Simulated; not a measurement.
# LiGaTeO: complex band structure

Wanted: the relaxed cell of LiGaTeO, its band edges and its decay constants. It is built by putting O for part of the Te in the LiGaTe2 structure of space group I-42d, with the volume rescaled by atomic radii. The parent structure comes from the Materials Project.

Program: an electronic-structure code. Level of theory: PBE DFT, plane waves, PAW files, in the first sound run; inputs show where later runs differ. Results are calculated unless marked as measured.

The structure was built from a prototype and need not be the compound's stable phase.

**1. The structure**

The structure is monoclinic, space group Cc (No. 9). The conventional cell has a = 8.306 Å, b = 8.306 Å, c = 6.874 Å, α = 90.00°, β = 127.17°, γ = 90.00°. Nearest to Li lie 2 O at 2.54 Å and 2 Te at 2.54 Å. Nearest to Ga lie 2 O at 2.43 Å and 2 Te at 2.43 Å. Nearest to O lie 2 Ga at 2.43 Å and 2 Li at 2.54 Å. Nearest to Te lie 2 Ga at 2.43 Å and 2 Li at 2.54 Å. It derives from LiGaTe2. O for part of the Te in the LiGaTe2 structure of space group I-42d. Farther neighbours and most contacts between anions are not listed.

Structure file:

```cif
data_structure
_symmetry_space_group_name_H-M 'Cc'
_symmetry_Int_Tables_number 9
_cell_length_a 8.3059
_cell_length_b 8.3059
_cell_length_c 6.8742
_cell_angle_alpha 90.000
_cell_angle_beta 127.167
_cell_angle_gamma 90.000
_cell_volume 377.91
loop_
_atom_site_label
_atom_site_type_symbol
_atom_site_symmetry_multiplicity
_atom_site_Wyckoff_symbol
_atom_site_fract_x
_atom_site_fract_y
_atom_site_fract_z
_atom_site_occupancy
Li1 Li 4 a 0.37500 0.12500 0.00000 1
Ga1 Ga 4 a 0.37500 0.62500 0.00000 1
O1 O 4 a 0.49195 0.61695 0.75000 1
Te1 Te 4 a 0.50805 0.86695 0.25000 1
```

**2. Relaxing the new crystal**

The substituted atoms don't fit the parent's cell, so cell and atoms relax together. A small smearing keeps the run stable in case the gap closes on the way.

Contents of input.yaml:

```yaml
crystal:
  lattice:
    - [-2.9365790104, 2.9365790104, 5.4779233075]
    - [2.9365790104, -2.9365790104, 5.4779233075]
    - [2.9365790104, 2.9365790104, -5.4779233075]
  atoms:
    - { symbol: Li, position: [0.5, 0.5, 0.0] }
    - { symbol: Li, position: [0.25, 0.75, 0.5] }
    - { symbol: Ga, position: [0.0, 0.0, 0.0] }
    - { symbol: Ga, position: [0.75, 0.25, 0.5] }
    - { symbol: O, position: [0.64110152, 0.625, 0.51610152] }
    - { symbol: O, position: [0.375, 0.89110152, 0.01610152] }
    - { symbol: Te, position: [0.875, 0.35889848, 0.98389848] }
    - { symbol: Te, position: [0.10889848, 0.125, 0.48389848] }
kpoints:
  mp_grid: { grid: [4, 4, 6] }
scf:
  occupations: { method: gaussian, width: 0.03 }
hamiltonian:
  xc: pbe
output:
  forces: true
  stress: true
relax:
  f_tol: 0.02
  max_steps: 60
  cell: {}
```

Run with:

```sh
$ dft run input.yaml --threads 2 --pin off --max-ram 4096MiB --backend cpu --events-out ev --progress --plain --runs-dir out
```

Numbers of over 12 decimals in the logs are rounded to 6 here.

The program printed:

```text
Engine: dft, aarch64-unknown-linux-gnu
Pseudopotentials: kind: paw
Pseudopotential: Li, paw, valence charge 3, recommended cutoff 420 eV (normal), Li.paw
Pseudopotential: Ga, paw, valence charge 13, recommended cutoff 420 eV (normal), Ga.paw
Pseudopotential: O, paw, valence charge 6, recommended cutoff 420 eV (normal), O.paw
Pseudopotential: Te, paw, valence charge 16, recommended cutoff 420 eV (normal), Te.paw
Functional definition: PBE
  parameter kappa = 0.804
  parameter beta = 0.066725
  exchange = pbe_x(kappa = kappa, mu = beta*pi^2/3)
  correlation = pbe_c(beta = beta)
Crystal: 8 atoms, lattice volume = 188.955 Å³
Basis set: ecut = 420 eV, 3699 PW (Γ), exchange–correlation on 96×96×96 points (8 copies of the dense FFT grid, shifted against one another)
Bands: 46, of which v1, the nominal top of the filled ones, is band 38 counted from 1 (37 counted from 0)
Symmetry: 2 space group operations
Space group: Cc (ITA 9), of the structure as read, at distance tolerance 5.7e-5 Å
k-points: 34 of 96 (time reversal used)
Non-local potential: Li, projectors of the file, l = 0: 3, l = 1: 2, l = 2: 1
Non-local potential: Ga, projectors of the file, l = 0: 2, l = 1: 2, l = 2: 3, l = 3: 1
Non-local potential: O, projectors of the file, l = 0: 2, l = 1: 2, l = 2: 1
Non-local potential: Te, projectors of the file, l = 0: 2, l = 1: 2, l = 2: 2, l = 3: 2
PAW form: soft (Blöchl's): semilocal exchange-correlation on the pseudo side does not see the compensation charge
PAW one-centre angular grid: Li, 110 points (default); XC on 64 Gauss nodes
PAW one-centre angular grid: Ga, 590 points (default); XC on 64 Gauss nodes
PAW one-centre angular grid: O, 110 points (default); XC on 64 Gauss nodes
PAW one-centre angular grid: Te, 590 points (default); XC on 64 Gauss nodes
Initial density: superposition of atomic densities (neutral atoms: chi_scale 0, normalization atom), corrected by the library's trained network
Initial wavefunctions: pseudopotential atomic-orbital guess
Functional: x = pbe(κ = 0.804, μ = 0.219515), c = pbe(β = 0.066725)
SCF iter   1: F=—  HF=-23069.285273 eV  |F-HF|=—  |Δ(HF+E_count)|=         —  Δρ=3.59e-3  dr2=3.85e-2  ethr=1.77e-3  ⟨swp⟩=7.3  Hψ=6896  notcnv=0  defer=11
preconditioner: auto → Resta (q_TF=auto, 2.344 Å⁻¹)  ε∞=3.3  [insulator: Δε(μ)=1.444 eV  Ē_g=12.835 eV  σ=0.030 eV  W_gap=1.00  n_scr=36 (ndim 8)  ℏωp=19.5 eV  f_vac=0.130  D(μ)=0.00/eV (n_scr^D=0)  ε∞_Penn≈3.3]
SCF iter   2: F=—  HF=-23069.284369 eV  |F-HF|=—  |Δ(HF+E_count)|=   9.05e-4  Δρ=4.35e-3  dr2=3.36e-2  ethr=5.07e-5  ⟨swp⟩=2.4  Hψ=2886  notcnv=0  defer=122
SCF iter   3: F=—  HF=-23069.279631 eV  |F-HF|=—  |Δ(HF+E_count)|=   4.74e-3  Δρ=7.89e-4  dr2=1.67e-3  ethr=4.42e-5  ⟨swp⟩=2.0  Hψ=1819  notcnv=0  defer=122
SCF iter   4: F=—  HF=-23069.279820 eV  |F-HF|=—  |Δ(HF+E_count)|=   1.89e-4  Δρ=2.53e-4  dr2=1.60e-4  ethr=2.19e-6  ⟨swp⟩=2.0  Hψ=2337  notcnv=0  defer=122
SCF iter   5: F=—  HF=-23069.279775 eV  |F-HF|=—  |Δ(HF+E_count)|=   4.48e-5  Δρ=1.35e-4  dr2=4.46e-5  ethr=2.11e-7  ⟨swp⟩=2.0  Hψ=2418  notcnv=0  defer=122
SCF iter   6: F=—  HF=-23069.279770 eV  |F-HF|=—  |Δ(HF+E_count)|=   5.11e-6  Δρ=4.24e-5  dr2=3.29e-6  ethr=5.86e-8  ⟨swp⟩=2.0  Hψ=2666  notcnv=0  defer=122
SCF iter   7: F=—  HF=-23069.279770 eV  |F-HF|=—  |Δ(HF+E_count)|=   4.52e-7  Δρ=2.30e-5  dr2=1.09e-6  ethr=4.33e-9  ⟨swp⟩=2.0  Hψ=2304  notcnv=0  defer=122
SCF iter   8: F=—  HF=-23069.279770 eV  |F-HF|=—  |Δ(HF+E_count)|=   3.78e-7  Δρ=9.03e-6  dr2=1.40e-7  ethr=1.43e-9  ⟨swp⟩=2.0  Hψ=2576  notcnv=0  defer=122
SCF iter   9: F=-23069.279770 eV  HF=-23069.279770 eV  |F-HF|=4.59e-9  |Δ(HF+E_count)|=   3.86e-8  Δρ=1.69e-6  dr2=5.41e-9  ethr=1.32e-10  ⟨swp⟩=4.9  Hψ=5593  notcnv=0
SCF 1 converged in 9 iterations: F = -23069.279770 eV  dr2 = 5.41e-9
  greatest PAW one-centre occupation: 1.000 electrons in one spin orbital (limit 2), on the Li atom at site 1 (counted from 0), in its partial waves of l = 0
relax step   1: F+E_penalty+E_count = -23069.27976991 eV  Δ(F+E_penalty+E_count) = +0.000e0 eV  max|allowed force component| = 4.562e0 eV/Å  Δτ_max = 0.0000 Å  P = -1.610 GPa  Ω = 188.955 Å³  (9 SCF iters, dr2 threshold 1.00e-7 eV, accepted)
Crystal: 8 atoms, lattice volume = 185.068 Å³
Basis set: ecut = 420 eV, 3633 PW (Γ), exchange–correlation on 96×96×96 points (8 copies of the dense FFT grid, shifted against one another)
Initial density: handed on by an earlier stage of this run
Initial wavefunctions: those handed on with the density
iter 1 solved again at ethr=4.50e-4 eV; its pass at ethr=3.10e-3 eV (dr2=3.42e-1 eV) is discarded
SCF iter   1: F=—  HF=-23071.640101 eV  |F-HF|=—  |Δ(HF+E_count)|=         —  Δρ=2.41e-2  dr2=3.44e-1  ethr=4.50e-4  ⟨swp⟩=2.1  Hψ=7648  notcnv=0
preconditioner: auto → Resta (q_TF=auto, 2.352 Å⁻¹)  ε∞=3.3  [insulator: Δε(μ)=1.508 eV  Ē_g=13.101 eV  σ=0.030 eV  W_gap=1.00  n_scr=36 (ndim 8)  ℏωp=19.7 eV  f_vac=0.108  D(μ)=0.00/eV (n_scr^D=0)  ε∞_Penn≈3.3]
SCF iter   2: F=—  HF=-23071.549453 eV  |F-HF|=—  |Δ(HF+E_count)|=   9.06e-2  Δρ=1.06e-2  dr2=7.28e-2  ethr=4.50e-4  ⟨swp⟩=2.1  Hψ=2658  notcnv=0
SCF iter   3: F=—  HF=-23071.548765 eV  |F-HF|=—  |Δ(HF+E_count)|=   6.88e-4  Δρ=5.50e-3  dr2=4.98e-2  ethr=9.58e-5  ⟨swp⟩=3.1  Hψ=2943  notcnv=0
SCF iter   4: F=—  HF=-23071.541858 eV  |F-HF|=—  |Δ(HF+E_count)|=   6.91e-3  Δρ=1.26e-3  dr2=3.77e-3  ethr=6.56e-5  ⟨swp⟩=2.2  Hψ=2730  notcnv=0  defer=4
SCF iter   5: F=—  HF=-23071.542668 eV  |F-HF|=—  |Δ(HF+E_count)|=   8.10e-4  Δρ=6.48e-4  dr2=7.64e-4  ethr=4.96e-6  ⟨swp⟩=2.0  Hψ=2633  notcnv=0  defer=5
SCF iter   6: F=—  HF=-23071.542785 eV  |F-HF|=—  |Δ(HF+E_count)|=   1.17e-4  Δρ=1.45e-4  dr2=4.52e-5  ethr=1.00e-6  ⟨swp⟩=2.0  Hψ=2294  notcnv=0  defer=5
SCF iter   7: F=—  HF=-23071.542836 eV  |F-HF|=—  |Δ(HF+E_count)|=   5.01e-5  Δρ=4.45e-5  dr2=4.96e-6  ethr=5.95e-8  ⟨swp⟩=2.7  Hψ=2288  notcnv=0  defer=5
SCF iter   8: F=-23071.542843 eV  HF=-23071.542842 eV  |F-HF|=3.94e-7  |Δ(HF+E_count)|=   6.63e-6  Δρ=1.05e-5  dr2=2.67e-7  ethr=1.05e-9  ⟨swp⟩=5.1  Hψ=5851  notcnv=0
SCF 2 converged in 8 iterations: F = -23071.542843 eV  dr2 = 2.67e-7
relax step   2: F+E_penalty+E_count = -23071.54284264 eV  Δ(F+E_penalty+E_count) = -2.263e0 eV  max|allowed force component| = 2.811e0 eV/Å  Δτ_max = 0.1946 Å  P = -4.459 GPa  Ω = 185.068 Å³  energy of the carried Pulay correction = +3.740e-3 eV  (8 SCF iters, dr2 threshold 8.00e-7 eV, accepted)
Crystal: 8 atoms, lattice volume = 174.251 Å³
Basis set: ecut = 420 eV, 3425 PW (Γ), exchange–correlation on 96×96×96 points (8 copies of the dense FFT grid, shifted against one another)
[...]
relax step  26: F+E_penalty+E_count = -23074.85184121 eV  Δ(F+E_penalty+E_count) = +5.132e-2 eV  max|allowed force component| = 4.211e-1 eV/Å  Δτ_max = 0.0846 Å  P = +0.805 GPa  Ω = 180.009 Å³  energy of the carried Pulay correction = +8.725e-3 eV  (8 SCF iters, dr2 threshold 8.00e-7 eV, rejected (line search))
relax step  27: F+E_penalty+E_count = -23074.91452146 eV  Δ(F+E_penalty+E_count) = -1.136e-2 eV  max|allowed force component| = 8.455e-2 eV/Å  Δτ_max = 0.0471 Å  P = +0.113 GPa  Ω = 180.070 Å³  energy of the carried Pulay correction = +8.664e-3 eV  (12 SCF iters, accepted)
relax step  28: F+E_penalty+E_count = -23074.91394251 eV  Δ(F+E_penalty+E_count) = +5.790e-4 eV  max|allowed force component| = 5.899e-2 eV/Å  Δτ_max = 0.0425 Å  P = -0.028 GPa  Ω = 181.196 Å³  energy of the carried Pulay correction = +7.542e-3 eV  (7 SCF iters, dr2 threshold 4.47e-7 eV, accepted)
relax step  29: F+E_penalty+E_count = -23074.91603617 eV  Δ(F+E_penalty+E_count) = -2.094e-3 eV  max|allowed force component| = 6.107e-3 eV/Å  Δτ_max = 0.0172 Å  P = +0.004 GPa  Ω = 180.914 Å³  energy of the carried Pulay correction = +7.823e-3 eV  (6 SCF iters, dr2 threshold 2.18e-7 eV, accepted)
relax step  30: F+E_penalty+E_count = -23074.99042508 eV  Δ(F+E_penalty+E_count) = -7.439e-2 eV  max|allowed force component| = 1.304e-2 eV/Å  Δτ_max = 0.0000 Å  P = +0.507 GPa  Ω = 180.914 Å³  stress off target by 1.19e0 GPa  SCF on the basis re-selected at this cell (its energy is not comparable with the rows above)  (9 SCF iters)
relax step  31: F+E_penalty+E_count = -23075.00481047 eV  Δ(F+E_penalty+E_count) = -1.439e-2 eV  max|allowed force component| = 6.039e-2 eV/Å  Δτ_max = 0.0515 Å  P = -0.011 GPa  Ω = 184.121 Å³  energy of the carried Pulay correction = -3.172e-3 eV  (6 SCF iters, dr2 threshold 8.00e-7 eV, accepted)
relax step  32: F+E_penalty+E_count = -23075.00656300 eV  Δ(F+E_penalty+E_count) = -1.753e-3 eV  max|allowed force component| = 3.098e-2 eV/Å  Δτ_max = 0.0200 Å  P = -0.016 GPa  Ω = 184.601 Å³  energy of the carried Pulay correction = -3.668e-3 eV  (7 SCF iters, dr2 threshold 2.28e-7 eV, accepted)
relax step  33: F+E_penalty+E_count = -23075.00694477 eV  Δ(F+E_penalty+E_count) = -3.818e-4 eV  max|allowed force component| = 1.696e-2 eV/Å  Δτ_max = 0.0139 Å  P = -0.007 GPa  Ω = 184.599 Å³  energy of the carried Pulay correction = -3.666e-3 eV  (6 SCF iters, dr2 threshold 6.00e-8 eV, accepted)
relax step  34: F+E_penalty+E_count = -23075.01192285 eV  Δ(F+E_penalty+E_count) = -4.978e-3 eV  max|allowed force component| = 1.688e-2 eV/Å  Δτ_max = 0.0000 Å  P = +0.031 GPa  Ω = 184.599 Å³  stress off target by 9.17e-2 GPa  SCF on the basis re-selected at this cell (its energy is not comparable with the rows above)  (8 SCF iters)
relax step  35: F+E_penalty+E_count = -23075.01203136 eV  Δ(F+E_penalty+E_count) = -1.085e-4 eV  max|allowed force component| = 5.334e-3 eV/Å  Δτ_max = 0.0053 Å  P = -0.005 GPa  Ω = 184.692 Å³  energy of the carried Pulay correction = -8.556e-5 eV  (6 SCF iters, dr2 threshold 2.10e-8 eV, accepted)
iter 1 solved again at ethr=1.87e-7 eV; its pass at ethr=3.10e-3 eV (dr2=1.42e-4 eV) is discarded
SCF iter   1: F=—  HF=-23075.011646 eV  |F-HF|=—  |Δ(HF+E_count)|=         —  Δρ=6.62e-5  dr2=1.89e-7  ethr=1.87e-7  ⟨swp⟩=3.0  Hψ=10714  notcnv=0
preconditioner: auto → Resta (q_TF=auto, 2.353 Å⁻¹)  ε∞=3.1  [insulator: Δε(μ)=1.584 eV  Ē_g=13.640 eV  σ=0.030 eV  W_gap=1.00  n_scr=42 (ndim 8)  ℏωp=19.7 eV  f_vac=0.184  D(μ)=0.00/eV (n_scr^D=0)  ε∞_Penn≈3.1]
SCF iter   2: F=—  HF=-23075.011986 eV  |F-HF|=—  |Δ(HF+E_count)|=   3.41e-4  Δρ=3.34e-5  dr2=5.16e-8  ethr=2.49e-10  ⟨swp⟩=2.6  Hψ=2854  notcnv=0
SCF iter   3: F=—  HF=-23075.012103 eV  |F-HF|=—  |Δ(HF+E_count)|=   1.16e-4  Δρ=3.64e-6  dr2=5.98e-9  ethr=6.78e-11  ⟨swp⟩=2.7  Hψ=2855  notcnv=0
SCF iter   4: F=—  HF=-23075.012104 eV  |F-HF|=—  |Δ(HF+E_count)|=   1.11e-6  Δρ=8.36e-7  dr2=1.67e-9  ethr=7.86e-12  ⟨swp⟩=2.0  Hψ=2448  notcnv=0
SCF iter   5: F=—  HF=-23075.012104 eV  |F-HF|=—  |Δ(HF+E_count)|=   1.74e-9  Δρ=3.03e-7  dr2=4.42e-10  ethr=2.20e-12  ⟨swp⟩=2.0  Hψ=2378  notcnv=0
SCF iter   6: F=—  HF=-23075.012104 eV  |F-HF|=—  |Δ(HF+E_count)|=  7.02e-10  Δρ=1.95e-7  dr2=1.17e-10  ethr=1.00e-12  ⟨swp⟩=2.0  Hψ=2350  notcnv=0
SCF iter   7: F=-23075.012104 eV  HF=-23075.012104 eV  |F-HF|=4.37e-11  |Δ(HF+E_count)|=  1.46e-10  Δρ=6.65e-8  dr2=1.73e-11  ethr=1.00e-12  ⟨swp⟩=4.8  Hψ=5217  notcnv=0
SCF 36 converged in 7 iterations: F = -23075.012104 eV  dr2 = 1.73e-11
relax step  36: F+E_penalty+E_count = -23075.01210378 eV  Δ(F+E_penalty+E_count) = -7.241e-5 eV  max|allowed force component| = 5.335e-3 eV/Å  Δτ_max = 0.0000 Å  P = -0.004 GPa  Ω = 184.692 Å³  stress off target by 1.54e-2 GPa  SCF on the basis re-selected at this cell (its energy is not comparable with the rows above)  (7 SCF iters)
basis re-selected at this cell: Δ(F+E_penalty+E_count) = -7.241e-5 eV, ΔP = +0.000 GPa vs the last step (what re-selecting the basis moved, of the pressure what is left beyond the Pulay correction that the steps carried, after the strain that the cell walked since its last selection, with what the two solves' SCF thresholds leave and, on support functions, any second-order correction that the steps lacked; it is no m [...]
SCF converged after 7 iterations
Free energy (F): -23075.012104 eV
Harris-Foulkes:  -23075.012104 eV  (|F-HF|=4.37e-11)
Internal energy: -23075.012104 eV  (E = F + TS)
E sigma→0 (E₀):  -23075.012104 eV
Fermi energy:    5.122376 eV
--- Per-component energies (eV) ---
  E_band       = -1030.664693
  E_kinetic    = 985.442060
  E_local      = -9734.588394  (includes V_loc(G=0)·N_el)
  E_nonlocal   = 266.530843
  E_hartree    = 4841.864103
  E_xc         = -553.563639
  E_vxc        = -537.467801  (∫ρ·V_xc dr)
  E_paw        = -13669.488490  (= ΣΔE_a)
  E_vpaw       = -1694.314095  (= ΣTr[D̂ρ^β])
  E_aug_tail   = 0.004342  (compensation charges beyond the density's cutoff)
  E_ewald      = -5211.212929
  E_smearing   = -0.000000  (= −TS)
  E_closure    = -0.000000  (closes the sum)
  Σ components = -23075.012104   (vs F -23075.012104, Δ=0.00e0)
--- Forces (eV/Å), atoms counted from 1 ---
  atom   1  Li    -0.00067074     0.00033489     0.00051654
  atom   2  Li     0.00033489    -0.00067074     0.00051654
  atom   3  Ga    -0.00132324     0.00212997     0.00119697
  atom   4  Ga     0.00212997    -0.00132324     0.00119697
  atom   5  O      0.00314143     0.00089439    -0.00004075
  atom   6  O      0.00089439     0.00314143    -0.00004075
  atom   7  Te    -0.00533457     0.00082844    -0.00167198
  atom   8  Te     0.00082844    -0.00533457    -0.00167198
  max |Σ_I F_I| component: 1.54e-6 eV/Å
--- Stress (GPa, compression-positive) ---
       -0.005045       0.010395       0.008167
        0.010395      -0.005045       0.008167
        0.008169       0.008169      -0.002754
  P = ⅓ Tr σ = -0.0043 GPa (-0.043 kbar)
--- Relaxed structure (33 steps of the walk, 29 accepted, 3 SCFs on fresh bases) ---
  F+E_penalty+E_count = -23075.01210378 eV   max|allowed force component| = 5.335e-3 eV/Å   (the final SCF, on the basis selected at the relaxed cell)
  cell:  # Å, volume = 184.6920 Å³
    - [-3.917285, 3.032865, 4.728082]
    - [3.032865, -3.917285, 4.728082]
    - [3.296764, 3.296764, -5.202198]
  atoms:
    - { symbol: Li, position: [0.431176, 0.393069, 0.105143] }
    - { symbol: Li, position: [0.143069, 0.681176, 0.605143] }
    - { symbol: Ga, position: [0.024473, -0.00915355, -0.063852] }
    - { symbol: Ga, position: [0.740846, 0.274473, 0.436148] }
    - { symbol: O, position: [0.810560, 0.606565, 0.531623] }
    - { symbol: O, position: [0.356565, 1.060560, 0.031623] }
    - { symbol: Te, position: [0.896911, 0.346399, 0.927086] }
    - { symbol: Te, position: [0.096399, 0.146911, 0.427086] }
```

Run time: 8.4 min. Hardware: 2 threads of Arm Neoverse V2, shared host; peak memory 0.67 GiB.

The steps of the relaxation (22 of 36):

```
step  energy less that of the first step (eV)  largest force component (eV/Å)  pressure (GPa)  volume (Å³)
   1                                   0.0000                          4.5621           -1.61       188.96
   3                                  -4.1209                          1.1813           -3.55       174.25
   4                                  -4.8086                          0.6632            0.14       164.01
   6                                  -5.2502                          0.1310            0.53       154.23
   8                                  -5.2881                          0.1409            0.05       156.50
   9                                  -5.3052                          0.0572            0.03       157.09
  11                                  -5.3192                          0.1377            0.12       159.10
  13                                  -5.3428                          0.0304            0.01       161.37
  14                                  -5.3440                          0.0386            0.03       162.36
  16                                  -5.3501                          0.2126            0.23       167.92
  18                                  -5.3580                          0.2219           -0.48       177.86
  19                                  -5.3826                          0.1467            0.03       177.16
  21                                  -5.4753                          0.1577           -0.48       181.08
  23                                  -5.5482                          0.4332            0.21       181.19
  24                                  -5.5640                          0.5137            1.21       174.94
  26                                  -5.5721                          0.4211            0.80       180.01
  28                                  -5.6342                          0.0590           -0.03       181.20
  29                                  -5.6363                          0.0061            0.00       180.91
  31                                  -5.7250                          0.0604           -0.01       184.12
  33                                  -5.7272                          0.0170           -0.01       184.60
 34*                                  -5.7322                          0.0169            0.03       184.60
 36*                                  -5.7323                          0.0053            0.00       184.69
```

Relaxation steps marked * repeat the geometry before them on a plane-wave basis chosen anew for their cell, so energy and pressure can jump there. Other such steps can lie between the rows shown. Relaxation steps 11, 23, 24, 26 were tried and not accepted.

Forces are held to the 2 operations that the run works with; a distortion that breaks them can't arise in this run.

```
     cell as run  before   after   change
           a (Å)   6.874   6.848   -0.4 %
           b (Å)   6.874   6.848   -0.4 %
           c (Å)   6.874   6.986   +1.6 %
           α (°)  129.42  125.11   -3.3 %
           β (°)  129.42  125.11   -3.3 %
           γ (°)   74.33   91.72  +23.4 %
volume (Å³/atom)   23.62   23.09   -2.3 %
```

The atoms that moved most (Å, as changes of fractional coordinates times the final cell):

```
atom      dx      dy      dz  length
 Li1   0.292   0.557  -1.378   1.515
 Li2   0.557   0.292  -1.378   1.515
  O6   0.637  -0.669   0.633   1.120
  O5  -0.669   0.637   0.633   1.120
 Ga4  -0.100  -0.334   0.405   0.534
 Ga3  -0.334  -0.100   0.405   0.534
 Te8  -0.072  -0.311   0.340   0.466
 Te7  -0.311  -0.072   0.340   0.466
```

The relaxed structure:

```cif
data_structure
_symmetry_space_group_name_H-M 'P 1'
_symmetry_Int_Tables_number 1
_cell_length_a 6.8482
_cell_length_b 6.8482
_cell_length_c 6.9857
_cell_angle_alpha 125.106
_cell_angle_beta 125.106
_cell_angle_gamma 91.719
_cell_volume 184.69
loop_
_atom_site_label
_atom_site_type_symbol
_atom_site_fract_x
_atom_site_fract_y
_atom_site_fract_z
_atom_site_occupancy
Li1 Li 0.43118 0.39307 0.10514 1
Li2 Li 0.14307 0.68118 0.60514 1
Ga3 Ga 0.02447 0.99085 0.93615 1
Ga4 Ga 0.74085 0.27447 0.43615 1
O5 O 0.81056 0.60657 0.53162 1
O6 O 0.35657 0.06056 0.03162 1
Te7 Te 0.89691 0.34640 0.92709 1
Te8 Te 0.09640 0.14691 0.42709 1
```

This step gave:

```yaml
free_energy: -23075.0121 eV
fermi_energy: 5.122 eV
pressure: -0.004282 GPa
```

The largest force component on a free atom ends at 0.0053 eV/Å.

(Part 1 of 3 ends here.)

[Logs are printed without paths, hosts, clocks, repeated set-up lines and the standing remarks that a program may print on its own settings, such as how far it seeks lower states.]

[Hosts, paths, dates, database ids (printed as entryN), source tags and the programs' standing remarks are cut or masked in the printed files.]
